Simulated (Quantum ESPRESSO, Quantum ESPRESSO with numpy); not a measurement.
# AlAs: Seebeck coefficient, 600 K against p-type doping, fitted and tested on a withheld row

System: AlAs, 1 Al and 1 As in the cell, space group F-43m. Cell as run: a = 4.016, b = 4.016, c = 4.016 Å, angles 60.0, 60.0, 60.0°, 2 atoms. From the study “AlAs: band edges, effective masses and transport”.

Method: DFT PBEsol, scalar-relativistic, plane waves, GBRV ultrasoft pseudopotentials (Quantum ESPRESSO 7.5). Settings shared by all rows: cutoff 40 Ry. The valence top is 3-fold degenerate, so holes have several branches whose masses depend on direction. Spin–orbit coupling, left out here, would split a branch off, which lowers the hole density of states and the p-type Seebeck coefficient. Semilocal functionals usually give gaps that are too small, and light masses that are too light along with them. Spin–orbit coupling is left out, which can shift and split bands of the heavier elements.

Mean of the diagonal.

Results; the value marked ? is withheld:

```
p-type doping (cm⁻³)  Seebeck coefficient, 600 K (μV/K)
            1.000e17                              862.4
            1.000e18                              664.0
            3.000e18                                  ?
            1.000e19                              465.8
            3.000e19                              371.6
            1.000e20                              269.6
            3.000e20                              180.8
            1.000e21                              101.0
```

**Question.** Choose a law, fit it, and give the withheld Seebeck coefficient, 600 K (p-type doping = 3.000e18 cm⁻³).

**Law.** For a non-degenerate semiconductor the Seebeck coefficient moves by (k/e) ln 10 = 198 μV/K for each decade of carriers, a straight line in log10 n. Only rows with |S| over 200 μV/K (a picked bound, near the onset of degeneracy) and past any maximum of |S| are used. In symbols, S = c0 + c1 log10 n, with Seebeck coefficient, 600 K in μV/K.

**Fit.** Least squares on 5 rows: the means are 18.6954 for log10 n and 526.68 for the value; the sums about the means are Sxx = 5.76362 and Sxy = -1139.81. So c1 = Sxy/Sxx = -197.76 and c0 = 526.68 − c1 × 18.6954 = 4223.88.

```
p-type doping (cm⁻³)  log10 n  computed     fit  computed − fit
            1.000e17       17     862.4  861.96            0.44
            1.000e18       18     664.0  664.20           -0.20
            1.000e19       19     465.8  466.44           -0.64
            3.000e19   19.477     371.6  372.11           -0.51
            1.000e20       20     269.6  268.68            0.92
```

The slope is -198 μV/K a decade, 100 % of the non-degenerate 198.

**Prediction.** At p-type doping = 3.000e18 cm⁻³, log10 n = 18.477, so the law predicts 569.87 μV/K. The computed value is 569.4 μV/K, 0.47 below the prediction (0.1 % of it). The row lies between fitted rows, so this is an interpolation. The miss is smaller than the rms residual of the fit, 0.59.

Measured cost of this study's runs, whether or not they are used above (Quantum ESPRESSO's pw.x, PBEsol, AlAs, 2 atoms, cutoff 40 Ry), all on 8 MPI ranks of Arm Neoverse V2, shared host:

| run | k-mesh | dense mesh | runs | wall time |
| --- | --- | --- | --- | --- |
| SCF | 6×6×6 | – | 1 | 3.8 s |
| cell relaxation | 8×8×8 | – | 1 | 8.1 s |
| SCF | 8×8×8 | – | 1 | 3 s |
| states at fixed density | 18×18×18 | 18×18×18 | 1 | 8.6 s |
| bands at fixed density | – | – | 2 | 6.3 to 14 s each |

Each time is that of one step. Some steps read the files of earlier runs, which need not all be listed here.

[Launcher and loader lines and one remark on files are left out of these logs.]

[Logs are printed without paths, hosts, clocks, repeated set-up lines and the standing remarks that a program may print on its own settings, such as how far it seeks lower states.]

[Hosts, paths, dates, database ids (printed as entryN), source tags and the programs' standing remarks are cut or masked in the printed files.]
